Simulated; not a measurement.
# Pb on Ru(0001), ontop start, 2x2 cell: work function, bands and core levels

Wanted: core-level shifts and unfolded surface bands for Pb on Ru(0001), ontop start, 2x2 cell.

Calculated with an electronic-structure code; DFT, PBE, plane-wave PAW, scalar-relativistic; PAW set soft_1, in the first sound run; inputs show where later runs differ.

## (1) The structure

The cell holds 4 atoms: 4 Ru. Cell: a = 2.720 Å, b = 2.720 Å, c = 21.420 Å, α = 90.0°, β = 90.0°, γ = 60.0°. It derives from Ru. Vacuum lies along c.

## (2) The clean face

The clean face is the reference for what the added atoms change.

input.yaml reads:

```yaml
crystal:
  lattice:
    - [2.72, 0.0, 0.0]
    - [1.36, 2.3555890983, 0.0]
    - [0.0, 0.0, 21.42]
  atoms:
    - { symbol: Ru, position: [0.0, 0.0, 0.649859944] }
    - { symbol: Ru, position: [0.666666667, 0.666666667, 0.549953315] }
    - { symbol: Ru, position: [0.0, 0.0, 0.450046685] }
    - { symbol: Ru, position: [0.666666667, 0.666666667, 0.350140056] }
kpoints:
  mp_grid: { grid: [18, 18, 1] }
scf:
  occupations: { method: fermi_dirac, width: 0.05 }
  n_extra_bands: 12
hamiltonian:
  xc: pbe
  pseudopotentials: { kind: paw, paw: { folder: soft_1 } }
output:
  forces: true
  write_potential: true
  volumetric_format: []
  dos:
    projected: true
    de: 0.05
    e_range: [-30, 12]
    method: { smearing: { sigma: 0.1, scheme: gaussian } }
efield:
  axis: 3
  dipole_correction: true
relax:
  f_tol: 0.03
  max_steps: 50
  constraints: [{ sites: [2, 3] }]
```

Run with:

```sh
> dft run input.yaml --threads 8 --pin off --max-ram 40960MiB --backend cuda --events-out ev --progress --plain --runs-dir out
```

Numbers of over 12 decimals in the logs are rounded to 6 here.

The program printed:

```text
The last accepted step is kept in <dir> (removed where the run ends without a failure and the disk answers)
scf.n_extra_bands = 12 over 32 filled bands (N_el = 64.0): the run solves 44 bands
Engine: dft, aarch64-unknown-linux-gnu
Pseudopotentials: kind: paw
Pseudopotential: Ru, paw, valence charge 16, recommended cutoff 420 eV (normal), soft_1/Ru.paw
Functional definition: PBE
  parameter kappa = 0.804
  parameter beta = 0.066725
  exchange = pbe_x(kappa = kappa, mu = beta*pi^2/3)
  correlation = pbe_c(beta = beta)
[...]
Crystal: 4 atoms, lattice volume = 137.242 Å³
Basis set: ecut = 420 eV, 2705 PW (Γ), exchange–correlation on 40×40×288 points (8 copies of the dense FFT grid, shifted against one another)
Bands: 44, of which v1, the nominal top of the filled ones, is band 32 counted from 1 (31 counted from 0)
Symmetry: 6 space group operations
k-points: 37 of 324 (time reversal used)
Non-local potential: Ru, projectors of the file, l = 0: 3, l = 1: 2, l = 2: 2, l = 3: 1
PAW form: soft (Blöchl's): semilocal exchange-correlation on the pseudo side does not see the compensation charge
PAW one-centre angular grid: Ru, 590 points (default); XC on 64 Gauss nodes
Initial density: superposition of atomic densities (neutral atoms: chi_scale 0, normalization atom)
Initial wavefunctions: pseudopotential atomic-orbital guess
[...]
Functional: x = pbe(κ = 0.804, μ = 0.219515), c = pbe(β = 0.066725)
SCF iter   1: F=—  HF=-23515.371196 eV  |F-HF|=—  |Δ(HF+E_count)|=         —  Δρ=7.35e-2  dr2=1.04e1  ethr=3.10e-3  p=0.000 e·Å  D=4.21e-14 V/Å  ΔV_dip=-0.00 eV  dr2_dipole=2.78e-6  V_vac-E_F(+/−)=5.84/5.84 eV  ⟨swp⟩=8.6  Hψ=7915  notcnv=0  defer=17
efield: sawtooth ramp at fractional position 0.9500 (placed from the atoms, in the widest stretch of the axis that holds none; the zero of the levels goes with the place), width 0.1000; the density the first Hamiltonian is built on has a dipole p = 0.000 e·Å; the dipole correction subtracts the counter field D = 4.21e-14 V/Å, which shifts the + side's vacuum level by -0.00 eV against the − side's; the planar-averaged density in the ramp window peaks in size at 1.3e-6 e/Å³
preconditioner: auto → LDOS  [metal: Δε(μ)=0.047 eV  Ē_g=7.470 eV  σ=0.050 eV  W_gap=0.23  n_scr=16 (ndim 8)  ℏωp=17.9 eV  f_vac=0.529  D(μ)=4.37/eV (n_scr^D=16)  β→1.0]
SCF iter   2: F=—  HF=-23515.336833 eV  |F-HF|=—  |Δ(HF+E_count)|=   3.44e-2  Δρ=7.25e-2  dr2=9.11e0  ethr=3.10e-3  p=-0.000 e·Å  D=-6.36e-4 V/Å  ΔV_dip=0.01 eV  dr2_dipole=5.81e-4  V_vac-E_F(+/−)=5.17/5.16 eV  ⟨swp⟩=3.7  Hψ=4509  notcnv=0  defer=86
[...]
SCF iter   8: F=-23512.794062 eV  HF=-23512.794061 eV  |F-HF|=7.68e-7  |Δ(HF+E_count)|=   2.87e-6  Δρ=2.57e-5  dr2=8.58e-7  ethr=1.82e-8  p=0.000 e·Å  D=2.63e-5 V/Å  ΔV_dip=-0.00 eV  dr2_dipole=1.16e-7  V_vac-E_F(+/−)=5.09/5.09 eV  ⟨swp⟩=18.6  Hψ=15296  notcnv=0
SCF 1 converged in 8 iterations: F = -23512.794062 eV  dr2 = 8.58e-7
  Residual-converged pass: ⟨swp⟩=1.0  Hψ=1778  notcnv=0  max |occ|·‖R‖ = 7.0e-9 eV (tolerance 1.0e-8 eV)  dr2=8.58e-7  dr2_onsite=1.29e-8  max |Δocc| = 1.1e-10
  greatest PAW one-centre occupation: 1.000 electrons in one spin orbital (limit 2), on the Ru atom at site 1 (counted from 0), in its partial waves of l = 0
relax step   1: F+E_penalty+E_count = -23512.79406193 eV  Δ(F+E_penalty+E_count) = +0.000e0 eV  max|allowed force component| = 5.829e-1 eV/Å  Δτ_max = 0.0000 Å  (8 SCF iters, dr2 threshold 2.25e-5 eV, accepted)
[...]
iter 1 solved again at ethr=9.38e-4 eV; its pass at ethr=3.10e-3 eV (dr2=6.01e-1 eV) is discarded
SCF iter   1: F=—  HF=-23512.822472 eV  |F-HF|=—  |Δ(HF+E_count)|=         —  Δρ=8.33e-3  dr2=5.53e-1  ethr=9.38e-4  p=0.000 e·Å  D=2.69e-5 V/Å  ΔV_dip=-0.00 eV  dr2_dipole=2.01e-1  V_vac-E_F(+/−)=5.07/5.07 eV  ⟨swp⟩=1.2  Hψ=6085  notcnv=0  defer=73
efield: sawtooth ramp at fractional position 0.9500 (handed on by an earlier solve), width 0.1000; the density the first Hamiltonian is built on has a dipole p = 0.000 e·Å; the dipole correction subtracts the counter field D = 2.69e-5 V/Å, which shifts the + side's vacuum level by -0.00 eV against the − side's; the planar-averaged density in the ramp window peaks in size at 4.5e-6 e/Å³
[...]
SCF 2 converged in 6 iterations: F = -23512.805536 eV  dr2 = 3.05e-6
relax step   2: F+E_penalty+E_count = -23512.80553616 eV  Δ(F+E_penalty+E_count) = -1.147e-2 eV  max|allowed force component| = 4.065e-1 eV/Å  Δτ_max = 0.1092 Å  (6 SCF iters, dr2 threshold 2.12e-5 eV, accepted)
[...]
SCF 3 converged in 6 iterations: F = -23512.813717 eV  dr2 = 7.03e-7
[...]
relax step   3: F+E_penalty+E_count = -23512.81371706 eV  Δ(F+E_penalty+E_count) = -8.181e-3 eV  max|allowed force component| = 1.713e-2 eV/Å  Δτ_max = 0.0471 Å  (6 SCF iters, dr2 threshold 1.03e-5 eV, accepted)
[...]
SCF 4 converged in 3 iterations: F = -23512.813718 eV  dr2 = 3.45e-8
relax step   4: F+E_penalty+E_count = -23512.81371750 eV  Δ(F+E_penalty+E_count) = -4.470e-7 eV  max|allowed force component| = 1.718e-2 eV/Å  Δτ_max = 0.0000 Å  (3 SCF iters, accepted)
[...]
SCF converged after 3 iterations
Free energy (F): -23512.813718 eV
Harris-Foulkes:  -23512.813717 eV  (|F-HF|=1.66e-8)
Internal energy: -23512.773454 eV  (E = F + TS)
E sigma→0 (E₀):  -23512.793586 eV
Entropy (-TS):   -0.040263 eV (-10.066 meV/atom)
Fermi energy:    6.247656 eV
Dipole field:    D = 0.001994 V/Å  (p = 0.001512 e·Å, saw-weighted, corrected)
Work function:   Φ+ = 5.0344 eV   Φ− = 5.0771 eV
Levels:          The Fermi level and band energies are counted from a zero that moves with the ramp; work functions are not
--- Per-component energies (eV) ---
  E_band       = -1305.934358
  E_kinetic    = 1833.279069
  E_local      = -82389.469907  (includes V_loc(G=0)·N_el)
  E_nonlocal   = 1653.751184
  E_hartree    = 39797.943420
  E_xc         = -675.912256
  E_vxc        = -854.293431  (∫ρ·V_xc dr)
  E_paw        = -14006.654764  (= ΣΔE_a)
  E_vpaw       = -1145.094898  (= ΣTr[D̂ρ^β])
  E_aug_tail   = 0.002556  (compensation charges beyond the density's cutoff)
  E_efield     = 0.000002  (sawtooth field / dipole correction)
  E_vefield    = 0.001834  (∫n·V_field dr)
  E_ewald      = 30274.287244
  E_smearing   = -0.040263  (= −TS)
  E_closure    = 0.000000  (closes the sum)
  Σ components = -23512.813718   (vs F -23512.813718, Δ=0.00e0)
--- Forces (eV/Å), atoms counted from 1 ---
  atom   1  Ru     0.00000000    -0.00000000     0.01717628
  atom   2  Ru     0.00000000    -0.00000000    -0.01543955
  atom   3  Ru    -0.00000000     0.00000000    -0.55625945
  atom   4  Ru     0.00000000     0.00000000     0.55448969
  max |Σ_I F_I| component: 3.30e-5 eV/Å
--- Band table (eV; the first three rows and the last of 37) ---
  k-point 0: bands = [... 28 lower, 4.2937, 4.2937, 4.5422, 5.3909, 5.3909, 6.3877, 6.3887, 6.3887, ... 8 higher]
  k-point 1: bands = [... 28 lower, 4.2365, 4.3656, 4.5877, 5.3313, 5.3639, 6.1034, 6.3623, 6.3623, ... 8 higher]
  k-point 2: bands = [... 28 lower, 4.4101, 4.5712, 4.5756, 5.1051, 5.3380, 5.6600, 6.0077, 6.2995, ... 8 higher]
  k-point 36: bands = [... 28 lower, 4.2201, 5.0945, 5.6514, 6.8611, 6.8991, 6.9873, 7.3507, 7.3938, ... 8 higher]
--- Relaxed structure (4 steps of the walk, 4 accepted, 0 SCFs on fresh bases) ---
  F+E_penalty+E_count = -23512.81371750 eV   max|allowed force component| = 1.718e-2 eV/Å
  atoms:
    - { symbol: Ru, position: [-1.6902599022604288e-18, 0, 0.646960] }
    - { symbol: Ru, position: [0.666667, 0.666667, 0.550174] }
    - { symbol: Ru, position: [0.0, 0.0, 0.450047] }
    - { symbol: Ru, position: [0.666667, 0.666667, 0.350140056] }
```

It took 3.8 s on 1 × NVIDIA GB200 with 8 threads of Arm Neoverse V2, shared host; peak memory 1.2 GiB; 10 s of CPU time.

Relaxation path:

| step | energy less that of the first step (eV) | largest force component (eV/Å) |
| --- | --- | --- |
| 1 | 0.0000 | 0.5829 |
| 2 | -0.0115 | 0.4065 |
| 3 | -0.0197 | 0.0171 |
| 4 | -0.0197 | 0.0172 |

The run keeps the 6 symmetry operations that it works with, so distortions that break them were not tested.

The atoms that moved most (Å):

| atom | dx | dy | dz | length |
| --- | --- | --- | --- | --- |
| Ru1 | 0.000 | 0.000 | -0.062 | 0.062 |

The relaxed structure:

```xyz
4
Lattice="2.7200 0.0000 0.0000 1.3600 2.3556 0.0000 0.0000 0.0000 21.4200" Properties=species:S:1:pos:R:3
Ru    0.0000    0.0000   13.8579
Ru    2.7200    1.5704   11.7847
Ru    0.0000    0.0000    9.6400
Ru    2.7200    1.5704    7.5000
```

Numbers from this step:

```
free energy                                    : -23512.8137 eV
energy at zero smearing                        : -23512.7936 eV
smearing term TS                               : 0.04026 eV
Fermi energy                                   : 6.248 eV
symmetry operations                            : 6
zero of energy                                 : Fermi level
share of occupied states in no projected shell : 0.0131 of the occupied states in the window
DOS at the Fermi level                         : 4.880 states/eV/cell
work function, upper face                      : 5.035 eV
work function, lower face                      : 5.077 eV
```

This run's widths, added to any smearing of the DOS itself: Gaussian 0.15 eV, Lorentzian 0.05 eV. The intensity by binding energy, zero at the Fermi level; values in % of the maximum within 13 eV:

| binding energy (eV) | 21.2 eV | 60 eV | 100 eV | 1486.7 eV | 5414.7 eV |
| --- | --- | --- | --- | --- | --- |
| -1.0 | 0.402 | 0.397 | 0.425 | 0.408 | 0.429 |
| -0.5 | 0.859 | 0.850 | 0.911 | 0.872 | 0.917 |
| 0.0 | 25.7 | 25.4 | 27.4 | 26.1 | 27.6 |
| 0.5 | 59.1 | 58.7 | 62.0 | 60.0 | 62.5 |
| 1.0 | 49.2 | 49.5 | 53.0 | 49.8 | 52.7 |
| 1.5 | 79.6 | 79.0 | 83.9 | 80.6 | 84.3 |
| 2.0 | 98.8 | 98.7 | 99.2 | 98.9 | 98.9 |
| 2.5 | 71.3 | 70.0 | 70.8 | 71.5 | 71.4 |
| 3.0 | 56.5 | 54.7 | 55.9 | 56.8 | 56.7 |
| 3.5 | 52.7 | 50.5 | 54.6 | 53.9 | 56.9 |
| 4.0 | 62.5 | 59.2 | 61.8 | 63.5 | 64.6 |
| 4.5 | 62.2 | 60.2 | 68.3 | 64.0 | 71.0 |
| 5.0 | 51.3 | 49.0 | 60.6 | 53.2 | 62.1 |
| 5.5 | 47.5 | 44.1 | 55.9 | 49.7 | 59.1 |
| 6.0 | 15.3 | 14.2 | 21.3 | 16.5 | 22.7 |
| 6.5 | 0.900 | 0.924 | 4.00 | 1.45 | 4.45 |
| 7.0 | 0.418 | 0.478 | 3.68 | 0.988 | 4.12 |
| 7.5 | 0.243 | 0.266 | 1.64 | 0.488 | 1.83 |
| 8.0 | 0.161 | 0.155 | 0.221 | 0.173 | 0.233 |
| 8.5 | 0.123 | 0.119 | 0.153 | 0.129 | 0.159 |
| 9.0 | 0.0979 | 0.0944 | 0.117 | 0.102 | 0.122 |

From the Fermi level. Table of planar mean, electrostatic potential by z:

| z (Å) | planar mean, electrostatic potential (eV) |
| --- | --- |
| 0.0 | 5.06 |
| 0.5 | 5.07 |
| 1.0 | 5.08 |
| 1.5 | 5.08 |
| 2.0 | 5.08 |
| 2.5 | 5.08 |
| 3.0 | 5.08 |
| 3.5 | 5.07 |
| 4.0 | 5.07 |
| 4.5 | 5.04 |
| 5.0 | 4.96 |
| 5.5 | 4.67 |
| 6.0 | 3.63 |
| 6.5 | -0.108 |
| 7.0 | -15.2 |
| 7.5 | -26.8 |
| 8.0 | -15.3 |
| 8.5 | -1.97 |
| 9.0 | -10.4 |
| 9.5 | -26.3 |
| 10.0 | -20.8 |
| 10.5 | -4.10 |
| 11.0 | -5.66 |
| 11.5 | -23.1 |
| 12.0 | -24.8 |
| 12.5 | -7.89 |
| 13.0 | -4.27 |
| 13.5 | -20.6 |
| 14.0 | -25.9 |
| 14.5 | -9.75 |
| 15.0 | 1.47 |
| 15.5 | 4.02 |
| 16.0 | 4.74 |
| 16.5 | 4.95 |
| 17.0 | 5.01 |
| 17.5 | 5.03 |
| 18.0 | 5.03 |
| 18.5 | 5.03 |
| 19.0 | 5.03 |
| 19.5 | 5.03 |
| 20.0 | 5.03 |
| 20.5 | 5.04 |
| 21.0 | 5.05 |

Recipe: projected DOS times atomic cross section and asymmetry factor (linear light, 30° from the polarisation), occupied states only, Fermi edge at 20 K, a Lorentzian width of 0.05 eV growing by 0 eV per eV of binding energy, and a resolution of 0.15 eV. Each atom is damped by exp[−depth/(λ cos θ)], θ = 45° from the normal, λ from the universal curve. Curves are cut 10 eV under the photon energy, above any shell that the free atom's threshold puts out of reach, or at the lower edge of the window: 9.2 eV at 21.2 eV, 9.2 eV at 60 eV, 9.2 eV at 100 eV, 9.2 eV at 1486.7 eV and 9.2 eV at 5414.7 eV. Matrix elements of the solid and inelastic losses aren't modelled, nor non-dipole terms, which matter above 3 keV.

How the area divides among the shells (%):

| shell | 21.2 eV | 60 eV | 100 eV | 1486.7 eV | 5414.7 eV |
| --- | --- | --- | --- | --- | --- |
| Ru 5s | 0.1 | 0.5 | 13.5 | 2.4 | 14.0 |
| Ru 4d | 99.8 | 99.5 | 86.2 | 97.4 | 85.5 |

At the Fermi level the DOS is 4.88 states/eV a cell, and on the broadened curves Ru 4d holds 92 % of the total there.

## (3) Relaxing the atoms

System of this step: Ru16Pb. The cell holds 17 atoms: 1 Pb and 16 Ru. Cell: a = 5.440 Å, b = 5.440 Å, c = 24.070 Å, α = 90.0°, β = 90.0°, γ = 60.0°. It derives from Ru. How the cell was made: adsorbate; added: Pb; site: ontop; coverage 0.25 monolayer; cell: 2x2; on one face. Regions: ad, 1 atom (1 Pb); L1, 4 atoms (4 Ru); L2, 4 atoms (4 Ru); L3, 4 atoms (4 Ru); rest, 4 atoms (4 Ru). Vacuum lies along c.

Levels and vacuum steps follow bond lengths, so the atoms are relaxed first. 8 atoms are held to stand for the bulk. A dipole correction cancels the field between unlike faces.

input.yaml reads:

```yaml
crystal:
  lattice:
    - [5.44, 0.0, 0.0]
    - [2.72, 4.7111781966, 0.0]
    - [0.0, 0.0, 24.07]
  atoms:
    - { symbol: Pb, position: [0.002056649, 0.0, 0.688408808] }
    - { symbol: Ru, position: [0.0, 0.0, 0.578313253] }
    - { symbol: Ru, position: [0.5, 0.0, 0.578313253] }
    - { symbol: Ru, position: [0.0, 0.5, 0.578313253] }
    - { symbol: Ru, position: [0.5, 0.5, 0.578313253] }
    - { symbol: Ru, position: [0.833333333, 0.333333333, 0.489405899] }
    - { symbol: Ru, position: [0.333333333, 0.333333333, 0.489405899] }
    - { symbol: Ru, position: [0.833333333, 0.833333333, 0.489405899] }
    - { symbol: Ru, position: [0.333333333, 0.833333333, 0.489405899] }
    - { symbol: Ru, position: [0.0, 0.0, 0.400498546] }
    - { symbol: Ru, position: [0.5, 0.0, 0.400498546] }
    - { symbol: Ru, position: [0.0, 0.5, 0.400498546] }
    - { symbol: Ru, position: [0.5, 0.5, 0.400498546] }
    - { symbol: Ru, position: [0.833333333, 0.333333333, 0.311591192] }
    - { symbol: Ru, position: [0.333333333, 0.333333333, 0.311591192] }
    - { symbol: Ru, position: [0.833333333, 0.833333333, 0.311591192] }
    - { symbol: Ru, position: [0.333333333, 0.833333333, 0.311591192] }
kpoints:
  mp_grid: { grid: [6, 6, 1] }
scf:
  occupations: { method: fermi_dirac, width: 0.05 }
  n_extra_bands: 14
hamiltonian:
  xc: pbe
  pseudopotentials: { kind: paw, paw: { folder: soft_1 } }
output:
  forces: true
  write_potential: true
  volumetric_format: []
efield:
  axis: 3
  dipole_correction: true
relax:
  f_tol: 0.03
  max_steps: 45
  constraints: [{ sites: [9, 10, 11, 12, 13, 14, 15, 16] }]
```

The program printed:

```text
[...]
concurrent solve slots: 7 of 8 are kept, ahead of what memory takes: no pass of the eigensolver takes more rounds on 7
[...]
Crystal: 17 atoms, lattice volume = 616.885 Å³
Basis set: ecut = 420 eV, 12027 PW (Γ), exchange–correlation on 80×80×324 points (8 copies of the dense FFT grid, shifted against one another)
Bands: 149, of which v1, the nominal top of the filled ones, is band 135 counted from 1 (134 counted from 0)
Symmetry: 1 space group operations
[...]
k-points: 20 of 36 (time reversal used)
[...]
SCF iter   1: F=—  HF=-105971.628266 eV  |F-HF|=—  |Δ(HF+E_count)|=         —  Δρ=6.80e-2  dr2=4.81e1  ethr=3.10e-3  p=0.000 e·Å  D=1.05e-7 V/Å  ΔV_dip=-0.00 eV  dr2_dipole=8.57e-1  V_vac-E_F(+/−)=5.83/5.83 eV  ⟨swp⟩=7.5  Hψ=13026  notcnv=0
[...]
SCF iter   2: F=—  HF=-105972.128418 eV  |F-HF|=—  |Δ(HF+E_count)|=   5.00e-1  Δρ=7.14e-2  dr2=4.00e1  ethr=3.10e-3  p=0.152 e·Å  D=4.47e-2 V/Å  ΔV_dip=-1.08 eV  dr2_dipole=1.20e-1  V_vac-E_F(+/−)=3.93/5.01 eV  ⟨swp⟩=3.7  Hψ=8256  notcnv=0
[...]
SCF iter   8: F=-105960.644322 eV  HF=-105960.644319 eV  |F-HF|=3.61e-6  |Δ(HF+E_count)|=   1.91e-5  Δρ=2.93e-5  dr2=4.58e-6  ethr=8.33e-9  p=0.179 e·Å  D=5.26e-2 V/Å  ΔV_dip=-1.27 eV  dr2_dipole=1.69e-8  V_vac-E_F(+/−)=3.88/5.15 eV  ⟨swp⟩=14.1  Hψ=34929  notcnv=0
SCF 1 converged in 8 iterations: F = -105960.644322 eV  dr2 = 4.58e-6
[...]
relax step   1: F+E_penalty+E_count = -105960.64432230 eV  Δ(F+E_penalty+E_count) = +0.000e0 eV  max|allowed force component| = 6.747e-1 eV/Å  Δτ_max = 0.0000 Å  (8 SCF iters, dr2 threshold 2.25e-5 eV, accepted)
[...]
SCF 2 converged in 6 iterations: F = -105960.743774 eV  dr2 = 1.13e-5
[...]
relax step   3: F+E_penalty+E_count = -105960.75100113 eV  Δ(F+E_penalty+E_count) = -7.227e-3 eV  max|allowed force component| = 3.087e-2 eV/Å  Δτ_max = 0.0293 Å  (5 SCF iters, dr2 threshold 2.41e-6 eV, accepted)
[...]
SCF 5 converged in 7 iterations: F = -105960.759631 eV  dr2 = 8.81e-8
[...]
relax step   6: F+E_penalty+E_count = -105960.79290495 eV  Δ(F+E_penalty+E_count) = -3.327e-2 eV  max|allowed force component| = 2.144e-1 eV/Å  Δτ_max = 0.2000 Å  (6 SCF iters, dr2 threshold 1.05e-5 eV, accepted)
[...]
relax step   9: F+E_penalty+E_count = -105960.99287721 eV  Δ(F+E_penalty+E_count) = -6.983e-2 eV  max|allowed force component| = 3.332e-1 eV/Å  Δτ_max = 0.1933 Å  (5 SCF iters, dr2 threshold 1.00e-4 eV, accepted)
[...]
relax step  12: F+E_penalty+E_count = -105961.11066514 eV  Δ(F+E_penalty+E_count) = -1.914e-2 eV  max|allowed force component| = 5.265e-2 eV/Å  Δτ_max = 0.1952 Å  (6 SCF iters, dr2 threshold 4.51e-6 eV, accepted)
[...]
SCF 14 converged in 8 iterations: F = -105961.120817 eV  dr2 = 2.96e-8
[...]
relax step  15: F+E_penalty+E_count = -105961.12271382 eV  Δ(F+E_penalty+E_count) = -1.332e-3 eV  max|allowed force component| = 5.736e-2 eV/Å  Δτ_max = 0.0868 Å  (7 SCF iters, accepted)
[...]
SCF converged after 6 iterations
[...]
--- Relaxed structure (16 steps of the walk, 15 accepted, 0 SCFs on fresh bases) ---
  F+E_penalty+E_count = -105961.12305224 eV   max|allowed force component| = 3.121e-3 eV/Å
  atoms:
    - { symbol: Pb, position: [0.166755, 0.166185, 0.674335] }
    - { symbol: Ru, position: [-0.00262934, -0.00272363, 0.576319] }
    - { symbol: Ru, position: [0.505311, -0.00269773, 0.576328] }
    - { symbol: Ru, position: [-0.00256754, 0.505156, 0.576337] }
    - { symbol: Ru, position: [0.500050, 0.499982, 0.576404] }
    - { symbol: Ru, position: [0.834420, 0.332739, 0.489522] }
    - { symbol: Ru, position: [0.332827, 0.332755, 0.489521] }
    - { symbol: Ru, position: [0.833340, 0.833300, 0.487431] }
    - { symbol: Ru, position: [0.332842, 0.834282, 0.489528] }
    - { symbol: Ru, position: [0.0, 0.0, 0.400498546] }
    - { symbol: Ru, position: [0.5, 0.0, 0.400498546] }
    - { symbol: Ru, position: [-5.551115123125783e-17, 0.500000, 0.400498546] }
    - { symbol: Ru, position: [0.500000, 0.500000, 0.400498546] }
    - { symbol: Ru, position: [0.833333333, 0.333333, 0.311591192] }
    - { symbol: Ru, position: [0.333333333, 0.333333, 0.311591192] }
    - { symbol: Ru, position: [0.833333, 0.833333, 0.311591192] }
    - { symbol: Ru, position: [0.333333333, 0.833333, 0.311591192] }
```

Run time: 16 s. Hardware: 1 × NVIDIA GB200 with 8 threads; peak memory 1.5 GiB.

Relaxation path:

| step | energy less that of the first step (eV) | largest force component (eV/Å) |
| --- | --- | --- |
| 1 | 0.0000 | 0.6747 |
| 2 | -0.0995 | 0.1965 |
| 3 | -0.1067 | 0.0309 |
| 4 | -0.1076 | 0.0342 |
| 5 | -0.1153 | 0.1026 |
| 6 | -0.1486 | 0.2144 |
| 7 | -0.2088 | 0.2970 |
| 8 | -0.2787 | 0.3377 |
| 9 | -0.3486 | 0.3332 |
| 10 | -0.4196 | 0.2048 |
| 11 | -0.4472 | 0.1173 |
| 12 | -0.4663 | 0.0526 |
| 13 | -0.4771 | 0.0264 |
| 14 | -0.4765 | 0.0726 |
| 15 | -0.4784 | 0.0574 |
| 16 | -0.4787 | 0.0031 |

Relaxation step 14 was tried and not accepted.

The atoms that moved most (Å):

| atom | dx | dy | dz | length |
| --- | --- | --- | --- | --- |
| Pb1 | 1.348 | 0.783 | -0.339 | 1.595 |
| Ru2 | -0.022 | -0.013 | -0.048 | 0.054 |
| Ru3 | 0.022 | -0.013 | -0.048 | 0.054 |
| Ru4 | 0.000 | 0.024 | -0.048 | 0.053 |
| Ru8 | 0.000 | 0.000 | -0.048 | 0.048 |
| Ru5 | 0.000 | 0.000 | -0.046 | 0.046 |
| Ru6 | 0.004 | -0.003 | 0.003 | 0.006 |
| Ru7 | -0.004 | -0.003 | 0.003 | 0.006 |

This step gave:

* free energy: -105961.1231 eV
* energy at zero smearing: -105961.0399 eV
* smearing term TS: 0.1663 eV
* Fermi energy: 5.996 eV
* symmetry operations: 1
* work function, upper face: 4.154 eV
* work function, lower face: 5.135 eV

The relaxation ends 28 meV an atom lower, with a largest force component of 0.0031 eV/Å on the free atoms. For the work function, upper face, step 2 gave 5.03 eV; this run, with 17 atoms, gives 4.15 eV (-18 %).

(Continued in part 2 of 4.)

[Logs are printed without paths, hosts, clocks, repeated set-up lines and the standing remarks that a program may print on its own settings, such as how far it seeks lower states.]

[Hosts, paths, dates, database ids (printed as entryN), source tags and the programs' standing remarks are cut or masked in the printed files.]

[Maps of the electrostatic potential energy from the program leave out the sawtooth potential of an applied field or a dipole correction, so their vacuum need not be flat; work functions include it.]
